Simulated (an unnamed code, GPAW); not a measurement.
# 2H-MoSTe bilayer, 3R (AB) in an electric field, part 2 of 2

How does 2H-MoSTe bilayer, 3R (AB) screen a perpendicular field?

GPAW 26.7.0 and the unnamed code; unnamed-code plane waves; layer without images along its normal, relaxation of atoms and in-plane cell, with D3(BJ) dispersion (the session's first sound run).

So far. Step 2 (Relaxation): The relaxation lowered the energy of the cell by 0.180 eV.

### Step 3. The slab's potential

With the geometry fixed, the planar mean of the potential gives the vacuum level on each side.

This step: GPAW, PAW setups; slab in vacuum (GPAW 26.7.0).

The cell differs from the one that the last finished run ended in (c 44.097 → 27.752 Å).

File run.py:

```python
import json
import numpy as np
from ase import Atoms
from gpaw import GPAW, PW

slab = Atoms(
    ['Te', 'Mo', 'S', 'Te', 'Mo', 'S'],
    positions=[
        [0.00000, 1.92088, 9.00000],
        [0.00000, 0.00000, 10.91132],
        [0.00000, 1.92088, 12.38630],
        [1.66353, 0.96044, 15.36593],
        [0.00000, 1.92088, 17.27697],
        [1.66353, 0.96044, 18.75203]],
    cell=[[3.32706, -0.0, 0.0], [-1.66353, 2.88132, -0.0], [0.0, -0.0, 27.752]],
    pbc=[True, True, False])

slab.calc = GPAW(mode=PW(400), xc='PBE', kpts={'size': (9, 9, 1), 'gamma': True},
                 occupations={'name': 'fermi-dirac', 'width': 0.05}, nbands='160%',
                 convergence={'density': 1e-05}, maxiter=200,
                 poissonsolver={'dipolelayer': 'xy'},
                 symmetry={'tolerance': 1e-3}, txt='slab.txt')
result = {}
energy = slab.get_potential_energy()
fermi = slab.calc.get_fermi_level()
v = slab.calc.get_electrostatic_potential().mean((0, 1)) - fermi
n = slab.calc.get_pseudo_density().mean((0, 1))
L = slab.cell[2, 2]
z = np.arange(len(v)) * L / len(v)
low, high = slab.positions[:, 2].min(), slab.positions[:, 2].max()
below, above = np.interp([low - 6.8, high + 6.8], z, v)
slopes = [np.interp(x, z, np.gradient(v, z)) for x in (low - 6.8, high + 6.8)]
eps = np.array([[slab.calc.get_eigenvalues(k, s) for k in range(len(slab.calc.get_ibz_k_points()))]
                for s in range(slab.calc.get_number_of_spins())]) - fermi
top, bottom = eps[eps < 0].max(), eps[eps > 0].min()
dipole = slab.get_dipole_moment()[2]
print(f'energy {energy:.4f} eV, Fermi level {fermi:.4f} eV, dipole {dipole:.5f} e A')
print(f'potential 6.8 A off the faces, from the Fermi level: lower {below:.4f} eV, upper {above:.4f} eV')
print(f'slope of the potential there: lower {slopes[0]:.5f}, upper {slopes[1]:.5f} eV/A')
print(f'nearest levels on the mesh: {top:.4f} and {bottom:.4f} eV')
print('magnetic moment', round(slab.get_magnetic_moment(), 3))
result.update(energy=energy, fermi=fermi, dipole=dipole, below=below, above=above, slopes=slopes, edges=[top, bottom],
              z=z.tolist(), v=v.tolist(), n=n.tolist(), positions=slab.positions.tolist(),
              forces=slab.get_forces(apply_constraint=False).tolist(), moments=slab.get_magnetic_moments().tolist())
json.dump(result, open('result.json', 'w'))
```

Command:

```console
> OMP_NUM_THREADS=1 OPENBLAS_NUM_THREADS=1 python run.py
```

Output:

```text
energy -40.0797 eV, Fermi level 1.7368 eV, dipole -0.12577 e A
potential 6.8 A off the faces, from the Fermi level: lower 3.4238 eV, upper 5.7835 eV
slope of the potential there: lower -0.00007, upper -0.00023 eV/A
nearest levels on the mesh: -0.0492 and 0.1326 eV
magnetic moment 0.0
```

Numbers from this step:

```
dipole along the normal                    : -0.1258 e·Å
levels nearest the Fermi level on the mesh : -0.04923, 0.1326 eV from the Fermi level
upper work function                        : 5.783 eV
lower work function                        : 3.424 eV
```

The electrostatic potential energy of an electron (without an applied field's), less the Fermi level, planar mean oscillates, so the rows of the table below give means over windows of 1.85 Å about each position, cut where the curve ends. Its maxima inside the range that stand out by 2 % of the span (Å: eV): 10.0: -5.13, 11.7: -7.17, 13.7: 3.20, 16.3: -4.22, 18.1: -6.19, 26.2: 5.78. Its minima: 9.0: -25.1, 10.9: -21.1, 12.3: -17.8, 15.4: -24.1, 17.3: -20.2, 18.7: -16.8.

Electrostatic potential energy of an electron (without an applied field's), less the Fermi level, planar mean against z; means over each step:

z (Å), electrostatic potential energy of an electron (without an applied field's), less the Fermi level, planar mean (eV) and a bar from the least value:
```
     0.93        3.5 ##########################
     2.78        3.4 ##########################
     4.63        3.4 ##########################
     6.48        3.3 ##########################
     8.33       -9.7 ######
    10.18      -12.6 #
    12.03      -11.7 ###
    13.88        0.4 ######################
    15.73      -13.4 
    17.58      -12.5 #
    19.43       -3.2 ################
    21.28        5.7 ##############################
    23.13        5.8 ##############################
    24.98        5.8 ##############################
    26.83        5.7 ##############################
```

The pseudo valence density, planar mean oscillates, so the rows of the table below give means over windows of 2.47 Å about each position, cut where the curve ends. Its maxima inside the range that stand out by 2 % of the span (Å: e/Å³): 8.4: 0.333, 10.9: 1.48, 14.8: 0.333, 17.3: 1.48. Its minima: 9.0: 0.121, 13.8: 0.0717, 15.4: 0.123.

The pseudo valence density, planar mean by z; means over each step:

z (Å), pseudo valence density, planar mean (e/Å³) and a bar:
```
     3.71       0.00 
     6.17       0.01 
     8.64       0.23 ##########
    11.11       0.72 ##############################
    13.58       0.21 #########
    16.05       0.48 ####################
    18.52       0.53 ######################
    20.99       0.01 #
    23.46       0.00
```

Force by atom:

```csv
atom,x (eV/Å),y (eV/Å),z (eV/Å),size
Te1,0.000,0.000,-0.089,0.089
Mo2,0.000,0.000,-0.149,0.149
S3,0.000,0.000,0.006,0.006
Te4,0.000,0.000,0.102,0.102
Mo5,0.000,0.000,0.008,0.008
S6,0.000,0.000,0.121,0.121
```

The potential is flat to 2.3e-4 eV/Å where it is read, so the vacuum is wide enough. The geometry is the other program's minimum (found with a dispersion term); here the largest force on a free atom is 0.15 eV/Å.

### Step 4. In a field

A uniform field along the normal polarises the slab; the atoms stay fixed, so this is the electronic response alone.

run.py: that of step 3 with these lines changed.

```diff
@@ -4,2 +4,3 @@
 from gpaw import GPAW, PW
+from gpaw.external import ConstantElectricField
 
@@ -21,2 +22,3 @@
                  poissonsolver={'dipolelayer': 'xy'},
+                 external=ConstantElectricField(-0.2, [0, 0, 1]),
                  symmetry={'tolerance': 1e-3}, txt='slab.txt')
```

Output:

```text
energy -40.1183 eV, Fermi level 1.7539 eV, dipole -0.25139 e A
potential 6.8 A off the faces, from the Fermi level: lower 2.1986 eV, upper 6.9447 eV
slope of the potential there: lower -0.00022, upper -0.00037 eV/A
nearest levels on the mesh: -0.0846 and 0.1602 eV
magnetic moment 0.0
```

This step gave:

```yaml
dipole_along_the_normal: -0.2514 e·Å
levels_nearest_the_fermi_level_on_the_mesh: -0.08457, 0.1602 eV from the Fermi level
potential_below_the_slab_the_applied_field_s_own_ramp_left_out: 2.199 eV from the Fermi level
potential_above_the_slab_the_applied_field_s_own_ramp_left_out: 6.945 eV from the Fermi level
```

The electrostatic potential energy of an electron (without an applied field's), less the Fermi level, planar mean oscillates, so the rows of the table below give means over windows of 1 Å about each position, cut where the curve ends. Its maxima inside the range that stand out by 2 % of the span (Å: eV): 10.0: -5.88, 11.7: -7.58, 13.8: 3.16, 16.3: -3.75, 18.1: -5.37, 26.2: 6.95. Its minima: 9.0: -26.0, 10.9: -21.7, 12.3: -18.0, 15.3: -23.8, 17.3: -19.5, 18.7: -15.9.

The electrostatic potential energy of an electron (without an applied field's), less the Fermi level, planar mean by z; means over each step:

```csv
z (Å),"electrostatic potential energy of an electron (without an applied field's), less the Fermi level, planar mean (eV)"
0,3.08
1,2.20
2,2.20
3,2.20
4,2.20
5,2.20
6,2.18
7,1.85
8,-3.49
9,-21.0
10,-8.66
11,-17.4
12,-12.0
13,-3.99
14,1.94
15,-14.8
16,-10.1
17,-13.7
18,-8.92
19,-8.49
20,5.52
21,6.88
22,6.94
23,6.94
24,6.94
25,6.94
26,6.94
27,6.88
```

Force by atom:

```csv
atom,x (eV/Å),y (eV/Å),z (eV/Å),size
Te1,0.000,0.000,-0.093,0.093
Mo2,0.000,0.000,-0.145,0.145
S3,0.000,0.000,0.003,0.003
Te4,0.000,0.000,0.101,0.101
Mo5,0.000,0.000,-0.003,0.003
S6,0.000,0.000,0.137,0.137
```

The dipole is now -0.251 e Å, against -0.13 in the run without a field.

### Step 5. In a field

run.py: that of step 4 with these lines changed.

```diff
@@ -22,3 +22,3 @@
                  poissonsolver={'dipolelayer': 'xy'},
-                 external=ConstantElectricField(-0.2, [0, 0, 1]),
+                 external=ConstantElectricField(-0.1, [0, 0, 1]),
                  symmetry={'tolerance': 1e-3}, txt='slab.txt')
```

Output:

```text
energy -40.0959 eV, Fermi level 1.7457 eV, dipole -0.18840 e A
potential 6.8 A off the faces, from the Fermi level: lower 2.8085 eV, upper 6.3653 eV
slope of the potential there: lower -0.00014, upper -0.00030 eV/A
nearest levels on the mesh: -0.0659 and 0.1449 eV
magnetic moment 0.0
```

This step gave:

| Quantity | Value |
| --- | --- |
| dipole along the normal | -0.1884 e·Å |
| levels nearest the Fermi level on the mesh | -0.06589, 0.1449 eV from the Fermi level |
| potential below the slab, the applied field's own ramp left out | 2.808 eV from the Fermi level |
| potential above the slab, the applied field's own ramp left out | 6.365 eV from the Fermi level |

The electrostatic potential energy of an electron (without an applied field's), less the Fermi level, planar mean oscillates, so the rows of the table below give means over windows of 1 Å about each position, cut where the curve ends. Its maxima inside the range that stand out by 2 % of the span (Å: eV): 10.0: -5.51, 11.7: -7.37, 13.7: 3.18, 16.3: -3.99, 18.1: -5.78, 26.4: 6.37. Its minima: 9.0: -25.5, 10.9: -21.4, 12.3: -17.9, 15.4: -24.0, 17.3: -19.9, 18.7: -16.3.

The electrostatic potential energy of an electron (without an applied field's), less the Fermi level, planar mean by z; means over each step:

z (Å), electrostatic potential energy of an electron (without an applied field's), less the Fermi level, planar mean (eV) and a bar from the least value:
```
        0        3.5 ###########################
        1        2.8 ##########################
        2        2.8 ##########################
        3        2.8 ##########################
        4        2.8 ##########################
        5        2.8 ##########################
        6        2.8 ##########################
        7        2.5 ##########################
        8       -2.9 ####################
        9      -20.5 
       10       -8.3 ##############
       11      -17.2 ####
       12      -11.9 ##########
       13       -3.9 ###################
       14        1.9 #########################
       15      -14.9 ######
       16      -10.3 ###########
       17      -14.0 #######
       18       -9.3 #############
       19       -9.0 #############
       20        5.0 ############################
       21        6.3 ##############################
       22        6.4 ##############################
       23        6.4 ##############################
       24        6.4 ##############################
       25        6.4 ##############################
       26        6.4 ##############################
       27        6.3 ##############################
```

Force by atom:

```csv
atom,x (eV/Å),y (eV/Å),z (eV/Å),size
Te1,0.000,0.000,-0.090,0.090
Mo2,0.000,0.000,-0.148,0.148
S3,0.000,0.000,0.005,0.005
Te4,0.000,0.000,0.102,0.102
Mo5,0.000,0.000,0.002,0.002
S6,0.000,0.000,0.130,0.130
```

The dipole is now -0.188 e Å, against -0.13 in the run without a field.

### Step 6. Field on

run.py: that of step 5 with these lines changed.

```diff
@@ -22,3 +22,3 @@
                  poissonsolver={'dipolelayer': 'xy'},
-                 external=ConstantElectricField(-0.1, [0, 0, 1]),
+                 external=ConstantElectricField(-0.05, [0, 0, 1]),
                  symmetry={'tolerance': 1e-3}, txt='slab.txt')
```

Output:

```text
energy -40.0870 eV, Fermi level 1.7414 eV, dipole -0.15674 e A
potential 6.8 A off the faces, from the Fermi level: lower 3.1154 eV, upper 6.0747 eV
slope of the potential there: lower -0.00010, upper -0.00026 eV/A
nearest levels on the mesh: -0.0574 and 0.1385 eV
magnetic moment 0.0
```

### Step 7. In a field

run.py: that of step 6 with these lines changed.

```diff
@@ -22,3 +22,3 @@
                  poissonsolver={'dipolelayer': 'xy'},
-                 external=ConstantElectricField(-0.05, [0, 0, 1]),
+                 external=ConstantElectricField(0.05, [0, 0, 1]),
                  symmetry={'tolerance': 1e-3}, txt='slab.txt')
```

Output:

```text
energy -40.0739 eV, Fermi level 1.7321 eV, dipole -0.09317 e A
potential 6.8 A off the faces, from the Fermi level: lower 3.7329 eV, upper 5.4920 eV
slope of the potential there: lower -0.00003, upper -0.00019 eV/A
nearest levels on the mesh: -0.0415 and 0.1275 eV
magnetic moment 0.0
```

The electrostatic potential energy of an electron (without an applied field's), less the Fermi level, planar mean oscillates, so the rows of the table below give means over windows of 1.85 Å about each position, cut where the curve ends. Its maxima inside the range that stand out by 2 % of the span (Å: eV): 10.0: -4.94, 11.7: -7.07, 13.7: 3.21, 16.3: -4.35, 18.1: -6.39, 26.2: 5.49. Its minima: 9.0: -24.8, 10.9: -21.0, 12.3: -17.7, 15.4: -24.2, 17.3: -20.3, 18.7: -17.1.

Table of electrostatic potential energy of an electron (without an applied field's), less the Fermi level, planar mean by z; means over each step:

z (Å), electrostatic potential energy of an electron (without an applied field's), less the Fermi level, planar mean (eV) and a bar from the least value:
```
     0.93        3.8 ###########################
     2.78        3.7 ###########################
     4.63        3.7 ###########################
     6.48        3.6 ###########################
     8.33       -9.5 ######
    10.18      -12.4 ##
    12.03      -11.6 ###
    13.88        0.4 ######################
    15.73      -13.5 
    17.58      -12.7 #
    19.43       -3.5 ################
    21.28        5.4 ##############################
    23.13        5.5 ##############################
    24.98        5.5 ##############################
    26.83        5.4 ##############################
```

### Step 8. In a field

run.py: that of step 7 with these lines changed.

```diff
@@ -22,3 +22,3 @@
                  poissonsolver={'dipolelayer': 'xy'},
-                 external=ConstantElectricField(0.05, [0, 0, 1]),
+                 external=ConstantElectricField(0.1, [0, 0, 1]),
                  symmetry={'tolerance': 1e-3}, txt='slab.txt')
```

Output:

```text
energy -40.0698 eV, Fermi level 1.7271 eV, dipole -0.06130 e A
potential 6.8 A off the faces, from the Fermi level: lower 4.0431 eV, upper 5.2004 eV
slope of the potential there: lower 0.00001, upper -0.00015 eV/A
nearest levels on the mesh: -0.0340 and 0.1227 eV
magnetic moment 0.0
```

The electrostatic potential energy of an electron (without an applied field's), less the Fermi level, planar mean oscillates, so the rows of the table below give means over windows of 1.85 Å about each position, cut where the curve ends. Its maxima inside the range that stand out by 2 % of the span (Å: eV): 10.0: -4.75, 11.7: -6.96, 13.7: 3.22, 16.3: -4.47, 18.1: -6.60. Its minima: 9.0: -24.6, 10.9: -20.8, 12.3: -17.6, 15.4: -24.2, 17.3: -20.5, 18.7: -17.3.

The electrostatic potential energy of an electron (without an applied field's), less the Fermi level, planar mean by z; means over each step:

z (Å), electrostatic potential energy of an electron (without an applied field's), less the Fermi level, planar mean (eV) and a bar from the least value:
```
     0.93        4.1 ############################
     2.78        4.0 ############################
     4.63        4.0 ############################
     6.48        3.9 ############################
     8.33       -9.2 #######
    10.18      -12.3 ##
    12.03      -11.5 ###
    13.88        0.4 ######################
    15.73      -13.6 
    17.58      -12.8 #
    19.43       -3.7 ################
    21.28        5.1 ##############################
    23.13        5.2 ##############################
    24.98        5.2 ##############################
    26.83        5.2 ##############################
```

The dipole is now -0.0613 e Å, against -0.13 in the run without a field.

### Step 9. Field on

run.py: that of step 8 with these lines changed.

```diff
@@ -22,3 +22,3 @@
                  poissonsolver={'dipolelayer': 'xy'},
-                 external=ConstantElectricField(0.1, [0, 0, 1]),
+                 external=ConstantElectricField(0.2, [0, 0, 1]),
                  symmetry={'tolerance': 1e-3}, txt='slab.txt')
```

Output:

```text
energy -40.0663 eV, Fermi level 1.7165 eV, dipole 0.00278 e A
potential 6.8 A off the faces, from the Fermi level: lower 4.6678 eV, upper 4.6153 eV
slope of the potential there: lower 0.00008, upper -0.00007 eV/A
nearest levels on the mesh: -0.0209 and 0.1153 eV
magnetic moment 0.0
```

The electrostatic potential energy of an electron (without an applied field's), less the Fermi level, planar mean oscillates, so the rows of the table below give means over windows of 1.85 Å about each position, cut where the curve ends. Its maxima inside the range that stand out by 2 % of the span (Å: eV): 10.0: -4.37, 11.7: -6.75, 13.7: 3.24, 16.3: -4.71, 18.1: -7.01. Its minima: 9.0: -24.1, 10.9: -20.5, 12.3: -17.5, 15.4: -24.4, 17.3: -20.8, 18.7: -17.8.

Electrostatic potential energy of an electron (without an applied field's), less the Fermi level, planar mean against z; means over each step:

```csv
z (Å),"electrostatic potential energy of an electron (without an applied field's), less the Fermi level, planar mean (eV)"
0.93,4.67
2.78,4.67
4.63,4.67
6.48,4.50
8.33,-8.67
10.18,-11.9
12.03,-11.3
13.88,0.426
15.73,-13.7
17.58,-13.2
19.43,-4.25
21.28,4.57
23.13,4.62
24.98,4.62
26.83,4.62
```

The dipole is now 0.00278 e Å, against -0.13 in the run without a field.

### Step 10. Field on

run.py: that of step 9 with these lines changed.

```diff
@@ -22,3 +22,3 @@
                  poissonsolver={'dipolelayer': 'xy'},
-                 external=ConstantElectricField(0.2, [0, 0, 1]),
+                 external=ConstantElectricField(0.3, [0, 0, 1]),
                  symmetry={'tolerance': 1e-3}, txt='slab.txt')
```

Output:

```text
energy -40.0693 eV, Fermi level 1.7050 eV, dipole 0.06710 e A
potential 6.8 A off the faces, from the Fermi level: lower 5.2963 eV, upper 4.0296 eV
slope of the potential there: lower 0.00016, upper 0.00000 eV/A
nearest levels on the mesh: -0.0087 and 0.1095 eV
magnetic moment 0.0
```

The electrostatic potential energy of an electron (without an applied field's), less the Fermi level, planar mean oscillates, so the rows of the table below give means over windows of 1.85 Å about each position, cut where the curve ends. Its maxima inside the range that stand out by 2 % of the span (Å: eV): 1.5: 5.30, 10.0: -3.99, 11.7: -6.54, 13.7: 3.26, 16.3: -4.95, 18.1: -7.43. Its minima: 9.0: -23.6, 10.9: -20.2, 12.3: -17.3, 15.4: -24.5, 17.3: -21.2, 18.7: -18.2.

Table of electrostatic potential energy of an electron (without an applied field's), less the Fermi level, planar mean by z; means over each step:

```csv
z (Å),"electrostatic potential energy of an electron (without an applied field's), less the Fermi level, planar mean (eV)"
0.93,5.23
2.78,5.30
4.63,5.30
6.48,5.12
8.33,-8.13
10.18,-11.5
12.03,-11.1
13.88,0.427
15.73,-13.9
17.58,-13.6
19.43,-4.77
21.28,3.98
23.13,4.03
24.98,4.03
26.83,4.07
```

The dipole is now 0.0671 e Å, against -0.13 in the run without a field.

### Step 11. The series

The members are put on one axis.

This step: induced dipole against applied field (GPAW 26.7.0).

Dipole along the normal against field:

```csv
field (V/Å),dipole along the normal (e·Å)
-0.200,-0.251
-0.100,-0.188
-0.050,-0.157
0.000,-0.126
0.050,-0.0932
0.100,-0.0613
0.200,0.00278
0.300,0.0671
```

### Step 12. Outcome

* work function, upper and lower face: 5.783 and 3.424 eV
* dipole along the normal: -0.126 e Å
* induced dipole per field: 0.637 e Å per V/Å
* out-of-plane polarisability per area, α/(ε0 A): 12.0 Å

The field induces 0.637 e Å per V/Å, a polarisable thickness α/(ε0 A) of 12.0 Å beside 9.75 Å between the outermost nuclei. A perfect conductor would give the distance between its two image planes; a dielectric of thickness t gives t(1 - 1/ε). The two faces differ by 2.4 eV, the step that the slab's dipole makes (e p/(ε0 A) gives 2.4 eV), so the dipole layer is needed. The induced dipole is linear in the field over this range. The layers' spacing was relaxed with a D3(BJ) dispersion term, which the later single points do not need. The layer's cell and atoms come from the relaxation; spin-orbit coupling and temperature are left out.

[Logs are printed without paths, hosts, clocks, repeated set-up lines and the standing remarks that a program may print on its own settings, such as how far it seeks lower states.]

[Hosts, paths, dates, database ids (printed as entryN), source tags and the programs' standing remarks are cut or masked in the printed files.]
